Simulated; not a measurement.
# Fe wire along [110], 3 atoms a period: bands by functional and under strain, part 2 of 3

Aim: is the Fe wire along [110], 3 atoms a period a metal or a semiconductor?

DFT PBE, plane waves, PAW; relaxation of a wire's period (the session's first sound run).

So far. Step 2 (Relaxing the period): The cell's length comes to 3.837 Å with an absolute moment of 9.40 μB a cell.

### Step 3. The wire at its relaxed period

This step: DFT PBE, plane waves, PAW; channels and complex bands of a perfect wire.

At the relaxed period the Bloch states of the perfect wire are found at each energy: those that move forward count the open channels, and those that decay describe how a disturbance dies away inside the wire itself. An energy step of 0.035 eV is under the 0.039 eV that the program asks for its thermal average at 300 K.

The input, input.yaml:

```yaml
crystal:
  lattice:
    - [9.63, 0.0, 0.0]
    - [0.0, 6.8, 0.0]
    - [0.0, 0.0, 3.8367967628]
  atoms:
    - { symbol: Fe, position: [0.5, 0.5, 0.0], spin: 2.53 }
    - { symbol: Fe, position: [0.373904545, 0.5, 0.5], spin: 2.89 }
    - { symbol: Fe, position: [0.626095455, 0.5, 0.5], spin: 2.89 }
magnetization:
  spin_polarized: true
kpoints:
  mp_grid: { grid: [1, 1, 21] }
  band_path: { path: ["Γ", Z], npoints: 50 }
scf:
  occupations: { method: fermi_dirac, width: 0.05 }
hamiltonian:
  xc: pbe
output:
  transmission:
    e_range: [-2, 2]
    de: 0.035
    kmesh: [1, 1]
    reduced_basis: true
    leads: [[0, 0]]
  dos: { e_range: [-5, 4] }
  write_potential: true
  write_density: true
  volumetric_format: npy
  elf: true
```

Run with:

```console
$ dft run input.yaml --threads 8 --pin off --max-ram 16384MiB --backend cpu --events-out ev --progress --plain --runs-dir out
```

Numbers of over 12 decimals in the logs are rounded to 6 here.

The log of the run:

```text
[...]
Crystal: 3 atoms, lattice volume = 251.249 Å³
Basis set: ecut = 420 eV, 4939 PW (Γ)
Bands: 34, of which v1, the nominal top of the filled ones, is band 24 counted from 1 (23 counted from 0)
Symmetry: 8 space group operations
[...]
k-points: 11 of 21
[...]
Starting moments: Σ|m| = 8.31 μB on 3 of 3 sites
[...]
SCF iter   1: F=—  HF=-13432.353766 eV  |F-HF|=—  |Δ(HF+E_count)|=         —  Δρ=2.94e-2 (↑2.94e-2 ↓2.35e-2)  dr2=7.91e0  dr2_m=1.01e0  M=8.776 μB ∫|m|=8.942 μB  β_m=0.30  ethr=3.10e-3  ⟨swp⟩=6.9  Hψ=3526  notcnv=0
[...]
SCF iter  11: F=-13434.244074 eV  HF=-13434.244074 eV  |F-HF|=6.31e-10  |Δ(HF+E_count)|=   1.53e-8  Δρ=9.31e-7 (↑4.56e-7 ↓9.31e-7)  dr2=7.48e-10  dr2_m=9.21e-10  M=9.102 μB ∫|m|=9.395 μB  ethr=8.33e-11  ⟨swp⟩=6.3  Hψ=2637  notcnv=0
SCF 1 converged in 11 iterations: F = -13434.244074 eV  dr2 = 7.48e-10
[...]
transmission: 10 of 60 steps passed
transmission: 15 of 60 steps passed
[...]
transmission: 60 of 60 steps passed
WARN: The output density's exchange-correlation potential varies sharply where the density is thin. Do not read a vacuum level from v_tot or v_xc, or from such a field of the output density. On a cell that repeats whose density bears no net charge and no dipole along the vacuum's axis use v_es (v_loc + v_h of the components); under efield.dipole_correction with no amplitude use v_es + v_field, which holds any externa [...]
NSCF: frozen V_eff on 51 k-points
SCF converged after 11 iterations
Magnetization: 9.1019 μB (28.5509 up, 19.4491 down)
Absolute magnetization: 9.3961 μB (∫|ρ↑−ρ↓|, with the PAW one-centre terms)
[...]
Per-site moments (μB) at R_I (Å): [(2.526895, 0.936545), (2.888677, 0.936545), (2.888677, 0.936545)]
Free energy (F): -13434.244074 eV
[...]
Internal energy: -13434.222536 eV  (E = F + TS)
E sigma→0 (E₀):  -13434.233305 eV
Entropy (-TS):   -0.021538 eV (-7.179 meV/atom)
Fermi energy:    -0.804019 eV
[...]
--- Band table (eV; the first three rows and the last of 22) ---
  k-point 0 ↑: bands = [... 20 lower, -2.9763, -2.9652, -2.7204, -2.6776, -2.3389, -2.1140, -1.5786, -1.5194, ... 6 higher]
  k-point 1 ↑: bands = [... 20 lower, -3.0058, -2.9710, -2.7670, -2.5875, -2.3310, -2.1097, -1.6017, -1.5295, ... 6 higher]
  k-point 2 ↑: bands = [... 20 lower, -3.1011, -2.9495, -2.7888, -2.4621, -2.3191, -2.0903, -1.6646, -1.5485, ... 6 higher]
  k-point 10 ↓: bands = [... 20 lower, -0.0957, -0.0673, 0.1048, 0.3299, 0.3733, 0.5272, 1.0144, 1.1914, ... 6 higher]
--- Transmission ---
  basis      : 579 plane waves across, 5 finite elements along
  points     : 1, standing for a mesh of 1 x 1
  filling    : by the input's occupations and mesh, since the crystals that have channels conduct as metals do. If one of these is a semiconductor, that mesh has misplaced its level
  energies   : 115 from -2.000000 to 1.990000 eV about the Fermi level, 0.035000 eV apart; the leads are filled to 0.000000 eV, and channels, transmission and decay are at -0.005000 eV
  crystal 0  : Fe3, at the sites [0, 0], period 3.8368 Å: whole cells are its period
    offset         : up to 0.0000 Å between an atom of the period and one for which it stands
    filled         : 5.0 meV over the level at which it is neutral
    channels       : 1.000000e0 up, 3.000000e0 down
    conductance    : 2.3792e14 S/m² at 300 K; may be off by some 0.0 % by where its bands' edges are placed, 0.1 % from the distance to neutral
```

Run time: 23 s. Hardware: 8 threads of AMD EPYC 9B45 (Zen 5), shared host; peak memory 1.4 GiB.

Numbers from this step:

* energy at zero smearing: -13434.2333 eV
* total moment: 9.102 μB
* absolute moment: 9.396 μB
* channels at the energy nearest the Fermi level, spin up: 1
* channels at the energy nearest the Fermi level, spin down: 3
* conductance of the lead as this run defines it: 2.011 G₀
* band gap: 0 eV

The open channels of the lead by energy, zero at the Fermi level:

```csv
energy (eV),spin up,spin down
-2.000,1,0
-1.895,1,0
-1.790,3,1
-1.685,3,1
-1.615,3,1
-1.510,2,3
-1.405,2,3
-1.300,4,3
-1.195,4,2
-1.090,4,2
-0.985,2,4
-0.915,1,3
-0.810,1,3
-0.705,1,3
-0.600,1,4
-0.495,1,4
-0.390,1,3
-0.285,1,3
-0.215,1,3
-0.110,1,3
-0.005,1,3
0.100,2,3
0.205,2,3
0.310,2,3
0.415,2,3
0.485,2,3
0.590,2,1
0.695,2,2
0.800,2,4
0.905,2,5
1.010,2,5
1.115,2,5
1.185,3,4
1.290,3,4
1.395,3,7
1.500,3,4
1.605,3,4
1.710,3,4
1.815,3,3
1.885,4,3
```

Spin up; the slowest values at each energy, most degenerate partners merged, listed up to 1.5 1/Å. The Im kz of the slowest decaying states by energy, zero at the Fermi level:

```csv
energy (eV),decay 1 (Å⁻¹),decay 2 (Å⁻¹),decay 3 (Å⁻¹),decay 4 (Å⁻¹)
-2.000,0.0881,0.155,0.227,0.289
-1.790,0.114,0.256,0.470,0.609
-1.615,0.178,0.229,0.327,0.701
-1.405,0.0147,0.166,0.275,0.777
-1.195,0.289,0.398,0.758,0.838
-0.985,0.0965,0.272,0.581,0.626
-0.810,0.174,0.233,0.297,0.466
-0.600,0.192,0.215,0.353,0.391
-0.390,0.155,0.255,0.480,0.544
-0.215,0.121,0.280,0.537,0.616
-0.005,0.0692,0.291,0.589,0.691
0.205,0.287,0.632,0.704,0.764
0.415,0.271,0.667,0.713,0.834
0.590,0.248,0.692,0.721,0.894
0.800,0.207,0.719,0.735,0.901
1.010,0.140,0.741,0.752,0.780
1.185,0.588,0.758,0.837,0.952
1.395,0.451,0.776,0.869,0.913
1.605,0.321,0.791,0.874,0.888
1.815,0.137,0.804,0.834,0.899
```

Spin down; the slowest values at each energy, most degenerate partners merged, listed up to 1.5 1/Å. Table of Im kz of the slowest decaying states by energy, zero at the Fermi level:

```csv
energy (eV),decay 1 (Å⁻¹),decay 2 (Å⁻¹),decay 3 (Å⁻¹),decay 4 (Å⁻¹)
-2.000,0.0621,0.476,0.507,0.779
-1.790,0.341,0.409,0.661,0.765
-1.615,0.136,0.254,0.539,0.710
-1.405,0.325,0.424,0.636,0.768
-1.195,0.0704,0.480,0.550,0.742
-0.985,0.443,0.499,0.676,0.726
-0.810,0.0987,0.326,0.503,0.611
-0.600,0.144,0.496,0.521,0.694
-0.390,0.0711,0.0883,0.413,0.479
-0.215,0.111,0.323,0.335,0.458
-0.005,0.111,0.321,0.423,0.462
0.205,0.0892,0.325,0.374,0.505
0.415,0.0384,0.301,0.318,0.517
0.590,0.0168,0.0488,0.200,0.301
0.800,0.0367,0.262,0.486,0.595
1.010,0.188,0.285,0.411,0.436
1.185,0.108,0.186,0.358,0.370
1.395,0.390,0.538,0.643,0.691
1.605,0.146,0.317,0.565,0.660
1.815,0.192,0.216,0.261,0.609
```

Electronic bands along the path, in eV, zero at the Fermi level:

```csv
point,up 27,up 28,up 29,up 30,down 18,down 19,down 20,down 21
Γ,-0.77,-0.72,-0.64,1.16,-0.50,-0.43,-0.24,0.37
halfway,-1.10,-0.75,-0.14,2.18,-0.31,-0.31,0.10,0.56
Z,-0.98,-0.68,0.10,2.00,-0.53,-0.26,0.39,0.70
```

Spin density in the ca plane at fractional y = 0.500, with atoms of Fe within 0.2 Å of it.

Ten even steps from '_' (0.0 e/Å³) to '@' (5.9 e/Å³), each cell a mean:
```
____________________________
____________________________
____________________________
____________________________
____________________________
____________________________
____________________________
____________::--..__________
__________::**@@++..________
__________..==**--..________
::..__________..__________..
%%==..__________________..++
++--____________________..--
..__________::--..__________
__________::**@@++..________
__________..==**--..________
______________..____________
____________________________
____________________________
____________________________
____________________________
____________________________
____________________________
____________________________
```
Columns run along c (3.8 Å), rows up along a (9.6 Å). Atoms in or near the plane, at fractional coordinates: Fe at (0.00, 0.50), Fe at (0.50, 0.37), Fe at (0.50, 0.63).

ELF of down spins in the ca plane at fractional y = 0.500, with atoms of Fe within 0.2 Å of it. It is the smooth field of the valence electrons, not physical close to the nuclei.

Ten even steps from '0' (0.00) to '9' (0.86), each cell a mean:
```
00000000000000
00000000000000
00000000000000
11000000000011
22110000000112
43210000000133
55310011100245
66411367521256
44422699841254
12332478732332
65323233333245
98424543453259
87424432343258
33232356422333
23422599841342
55411589741255
65310234310246
54310000000134
33210000000123
11100000000111
00000000000000
00000000000000
00000000000000
00000000000000
```
Columns run along c (3.8 Å), rows up along a (9.6 Å). Atoms in or near the plane, at fractional coordinates: Fe at (0.00, 0.50), Fe at (0.50, 0.37), Fe at (0.50, 0.63).

Valence density in the ca plane at fractional y = 0.500, with atoms of Fe within 0.2 Å of it. It is the smooth field of the valence electrons, not physical close to the nuclei.

Ten steps, logarithmic in the rise over the least value, from '_' (0 e/Å³) to '@' (28 e/Å³), each cell a mean:
```
____________________________
____________________________
____________________________
____________________________
____________________________
____________________________
__________..::::::..________
______..::==**##**==..______
........--##@@@@%%**::......
::::::::--**%%@@##++::..::::
##**==::::--==++==::::::++**
@@%%**--::..::::::..::--##@@
@@%%++::::::::::::::::--**%%
++==::::::==**##**==::::--==
........--##@@@@%%**::......
____....--**%%@@%%++::..____
________..--==++==::..______
____________......__________
____________________________
____________________________
____________________________
____________________________
____________________________
____________________________
```
Columns run along c (3.8 Å), rows up along a (9.6 Å). Atoms in or near the plane, at fractional coordinates: Fe at (0.00, 0.50), Fe at (0.50, 0.37), Fe at (0.50, 0.63).

By hand: the program gives 2.3792 × 10^14 S/m² over the cell's cross-section of 65.48 Å² = 6.548 × 10^-19 m², so one cell conducts 1.558 × 10^-4 S. Divided by G0 = 2e²/h = 7.748 × 10^-5 S this is 2.01 G0, a resistance of 6.42 kΩ.

At the computed energy nearest the Fermi level there are 1 spin-up and 3 spin-down channels, and the thermal average gives 2.01 G₀.

### Step 4. Levels at the same atoms, level LDA, cutoff 420 eV

This step: DFT LDA, plane waves, PAW; bands of a perfect wire at the PBE geometry.

The atoms stay at the PBE geometry and the functional changes. At fixed atoms LDA and the gradient-corrected functionals usually give like bands; this run checks that. Against the first PBE run of this kind, the mesh along the wire has 16 points against 21.

input.yaml, the sections that differ from step 3:

```yaml
kpoints:
  mp_grid: { grid: [1, 1, 16] }
  band_path: { path: ["Γ", Z], npoints: 50 }
hamiltonian:
  xc: lda
# crystal, magnetization, scf: as in step 3
# output: removed
```

The log of the run:

```text
[...]
Crystal: 3 atoms, lattice volume = 251.249 Å³
Basis set: ecut = 420 eV, 4939 PW (Γ)
Bands: 34, of which v1, the nominal top of the filled ones, is band 24 counted from 1 (23 counted from 0)
Symmetry: 8 space group operations
[...]
k-points: 9 of 16
[...]
Starting moments: Σ|m| = 8.31 μB on 3 of 3 sites
[...]
SCF iter   1: F=—  HF=-13249.110953 eV  |F-HF|=—  |Δ(HF+E_count)|=         —  Δρ=2.41e-2 (↑2.41e-2 ↓2.33e-2)  dr2=8.17e0  dr2_m=7.06e-1  M=8.504 μB ∫|m|=8.646 μB  β_m=0.30  ethr=3.10e-3  ⟨swp⟩=7.0  Hψ=2889  notcnv=0
[...]
SCF iter  12: F=-13250.796779 eV  HF=-13250.796779 eV  |F-HF|=3.11e-9  |Δ(HF+E_count)|=  6.02e-10  Δρ=8.88e-7 (↑2.44e-7 ↓8.88e-7)  dr2=3.26e-9  dr2_m=2.72e-10  M=9.031 μB ∫|m|=9.207 μB  ethr=3.21e-11  ⟨swp⟩=1.0  Hψ=1297  notcnv=0
SCF 1 converged in 12 iterations: F = -13250.796779 eV  dr2 = 3.26e-9
[...]
the search or the solves at the SCF's close seem to have found levels that the self-consistency loop had missed (the run counts 1). By its estimate they hold under 1e-12 electrons; where the run keeps them, the occupations were computed again with them
[...]
SCF converged after 12 iterations
an eigenvalue changed by more than its tolerance at an iteration that met the thresholds in force, so the SCF went on 1 time: the last check found none over its tolerance
Magnetization: 9.0309 μB (28.5154 up, 19.4846 down)
Absolute magnetization: 9.2074 μB (∫|ρ↑−ρ↓|, with the PAW one-centre terms)
[...]
Per-site moments (μB) at R_I (Å): [(2.476449, 0.936545), (2.841097, 0.936545), (2.841097, 0.936545)]
Free energy (F): -13250.796779 eV
[...]
Internal energy: -13250.770271 eV  (E = F + TS)
E sigma→0 (E₀):  -13250.783525 eV
Entropy (-TS):   -0.026508 eV (-8.836 meV/atom)
Fermi energy:    -1.168975 eV
[...]
--- Band table (eV; the first three rows and the last of 18) ---
  k-point 0 ↑: bands = [... 20 lower, -3.1360, -3.0895, -2.9695, -2.8299, -2.4641, -2.2775, -1.7752, -1.7595, ... 6 higher]
  k-point 1 ↑: bands = [... 20 lower, -3.2305, -3.0845, -2.9535, -2.7462, -2.4441, -2.2794, -1.8145, -1.7778, ... 6 higher]
  k-point 2 ↑: bands = [... 20 lower, -3.3093, -3.0630, -2.9435, -2.5865, -2.4225, -2.2602, -1.9140, -1.8060, ... 6 higher]
  k-point 8 ↓: bands = [... 20 lower, -0.5630, -0.4542, -0.4151, -0.1753, -0.0570, 0.1563, 0.7072, 0.7236, ... 6 higher]
```

Run time: 1.7 s. Hardware: 8 threads; peak memory 0.85 GiB; 11 s of CPU time.

This step gave:

| Quantity | Value |
| --- | --- |
| energy at zero smearing | -13250.7835 eV |
| total moment | 9.031 μB |
| absolute moment | 9.207 μB |

The electronic bands at the labelled points (eV, zero at the Fermi level):

```csv
point,up 26,up 27,up 28,up 29,down 18,down 19,down 20,down 21
Γ,-1.11,-0.61,-0.59,-0.48,-0.41,-0.38,-0.37,0.40
halfway,-0.99,-0.94,-0.62,-0.03,-0.23,-0.19,-0.03,0.62
Z,-1.23,-0.81,-0.50,0.22,-0.46,-0.12,0.36,0.61
```

Site moment by atom:

```csv
atom,site moment (μB)
Fe1,2.48
Fe2,2.84
Fe3,2.84
```

Bands cross the Fermi level, as under PBE at the relaxed period, with an absolute moment of 9.21 μB a cell.

### Step 5. Levels at the same atoms, level PBEsol, cutoff 420 eV

This step: DFT PBEsol, plane waves, PAW; bands of a perfect wire at the PBE geometry.

The atoms stay at the PBE geometry and the functional changes. At fixed atoms LDA and the gradient-corrected functionals usually give like bands; this run checks that. Against the first PBE run of this kind, the mesh along the wire has 16 points against 21.

Edit input.yaml of step 4 so:

```diff
@@ -17,2 +17,2 @@
 hamiltonian:
-  xc: lda
+  xc: pbesol
```

The log of the run:

```text
[...]
Crystal: 3 atoms, lattice volume = 251.249 Å³
Basis set: ecut = 420 eV, 4939 PW (Γ)
Bands: 34, of which v1, the nominal top of the filled ones, is band 24 counted from 1 (23 counted from 0)
Symmetry: 8 space group operations
[...]
k-points: 9 of 16
[...]
Starting moments: Σ|m| = 8.31 μB on 3 of 3 sites
[...]
k-point 0 ↑: bands = [... 20 lower, -3.0348, -3.0297, -2.8136, -2.7403, -2.3839, -2.1736, -1.6426, -1.6060, ... 6 higher]
  k-point 1 ↑: bands = [... 20 lower, -3.1040, -3.0270, -2.8496, -2.6250, -2.3694, -2.1684, -1.6820, -1.6232, ... 6 higher]
  k-point 2 ↑: bands = [... 20 lower, -3.1964, -2.9877, -2.8591, -2.4572, -2.3591, -2.1335, -1.7824, -1.6487, ... 6 higher]
  k-point 8 ↓: bands = [... 20 lower, -0.1874, -0.1695, -0.0399, 0.2580, 0.2658, 0.4644, 0.9689, 1.1461, ... 6 higher]
[key lines of the parts left out:]
SCF converged after 11 iterations
Magnetization: 9.1331 μB (28.5665 up, 19.4335 down)
Free energy (F): -13338.273531 eV
Fermi energy:    -0.890525 eV
```

Wall time 1.7 s (8 threads); peak memory 0.89 GiB; 11 s of CPU time.

Bands cross the Fermi level, as under PBE at the relaxed period, with an absolute moment of 9.40 μB a cell.

### Step 6. Levels at the same atoms, level r2SCAN, cutoff 500 eV

This step: DFT r2SCAN, plane waves, PAW; bands of a perfect wire at the PBE geometry.

The atoms stay at the PBE geometry and the functional changes. r2SCAN also reads the kinetic-energy density; it often gives larger moments and wider gaps than PBE, at a higher cost. Against the first PBE run of this kind, the cutoff is 500 eV against 420 and the mesh along the wire has 16 points against 21.

Edit input.yaml of step 5 so:

```diff
@@ -17,2 +17,2 @@
 hamiltonian:
-  xc: pbesol
+  xc: r2scan
```

The log of the run:

```text
[...]
Crystal: 3 atoms, lattice volume = 251.249 Å³
Basis set: ecut = 500 eV, 6367 PW (Γ), exchange–correlation on 288×200×120 points (64 copies of the dense FFT grid, shifted against one another)
Bands: 34, of which v1, the nominal top of the filled ones, is band 24 counted from 1 (23 counted from 0)
Symmetry: 8 space group operations
[...]
k-points: 9 of 16
[...]
k-point 0 ↑: bands = [... 20 lower, -3.8895, -3.8209, -3.5848, -3.4805, -3.3920, -2.9688, -2.4328, -2.2423, ... 6 higher]
  k-point 1 ↑: bands = [... 20 lower, -3.9249, -3.7970, -3.6533, -3.3867, -3.3728, -2.9516, -2.4659, -2.2509, ... 6 higher]
  k-point 2 ↑: bands = [... 20 lower, -4.0230, -3.7150, -3.7001, -3.3889, -3.2173, -2.8978, -2.5548, -2.2701, ... 6 higher]
  k-point 8 ↓: bands = [... 20 lower, 0.2043, 0.7741, 0.7904, 0.8032, 0.9318, 1.0936, 1.2530, 1.4679, ... 6 higher]
[key lines of the parts left out:]
SCF converged after 16 iterations
Magnetization: 9.7025 μB (28.8512 up, 19.1488 down)
Free energy (F): -13450.193798 eV
Fermi energy:    -0.716182 eV
```

It took 5.2 s on 8 threads; peak memory 1.3 GiB; 36 s of CPU time.

Bands cross the Fermi level, as under PBE at the relaxed period, with an absolute moment of 10.32 μB a cell.

### Step 7. Levels at the same atoms, level PBE, no spin, cutoff 420 eV

This step: DFT PBE, plane waves, PAW; bands of a perfect wire at the PBE geometry.

The same atoms without spin show what the magnetic order does to the bands. Against the first PBE run of this kind, the mesh along the wire has 16 points against 21.

input.yaml, the sections that differ from step 6:

```yaml
crystal:
  lattice:
    - [9.63, 0.0, 0.0]
    - [0.0, 6.8, 0.0]
    - [0.0, 0.0, 3.8367967628]
  atoms:
    - { symbol: Fe, position: [0.5, 0.5, 0.0] }
    - { symbol: Fe, position: [0.373904545, 0.5, 0.5] }
    - { symbol: Fe, position: [0.626095455, 0.5, 0.5] }
hamiltonian:
  xc: pbe
# kpoints, scf: as in step 6
# magnetization: removed
```

The log of the run:

```text
[...]
Crystal: 3 atoms, lattice volume = 251.249 Å³
Basis set: ecut = 420 eV, 4939 PW (Γ)
Bands: 29, of which v1, the nominal top of the filled ones, is band 24 counted from 1 (23 counted from 0)
Symmetry: 8 space group operations
[...]
k-points: 9 of 16
[...]
--- Band table (eV; the first three rows and the last of 9) ---
  k-point 0: bands = [... 20 lower, -1.6311, -1.1589, -0.9997, -0.9699, -0.8371, -0.5787, -0.5354, -0.2952, ... 1 higher]
  k-point 1: bands = [... 20 lower, -1.7006, -1.0903, -0.9687, -0.9685, -0.8293, -0.5924, -0.5462, -0.2933, ... 1 higher]
  k-point 2: bands = [... 20 lower, -1.8409, -0.9650, -0.9645, -0.8908, -0.7947, -0.6334, -0.5762, -0.4105, ... 1 higher]
  k-point 8: bands = [... 20 lower, -1.2734, -1.2551, -1.1763, -0.8553, -0.8104, -0.7967, -0.2660, -0.2014, ... 1 higher]
[key lines of the parts left out:]
SCF converged after 12 iterations
Free energy (F): -13431.132698 eV
Fermi energy:    -0.811013 eV
```

Elapsed: 0.74 s, on 8 threads; peak memory 0.72 GiB.

Bands cross the Fermi level, as under PBE at the relaxed period.

[end of part 2 of 3]

[Logs are printed without paths, hosts, clocks, repeated set-up lines and the standing remarks that a program may print on its own settings, such as how far it seeks lower states.]

[Hosts, paths, dates, database ids (printed as entryN), source tags and the programs' standing remarks are cut or masked in the printed files.]
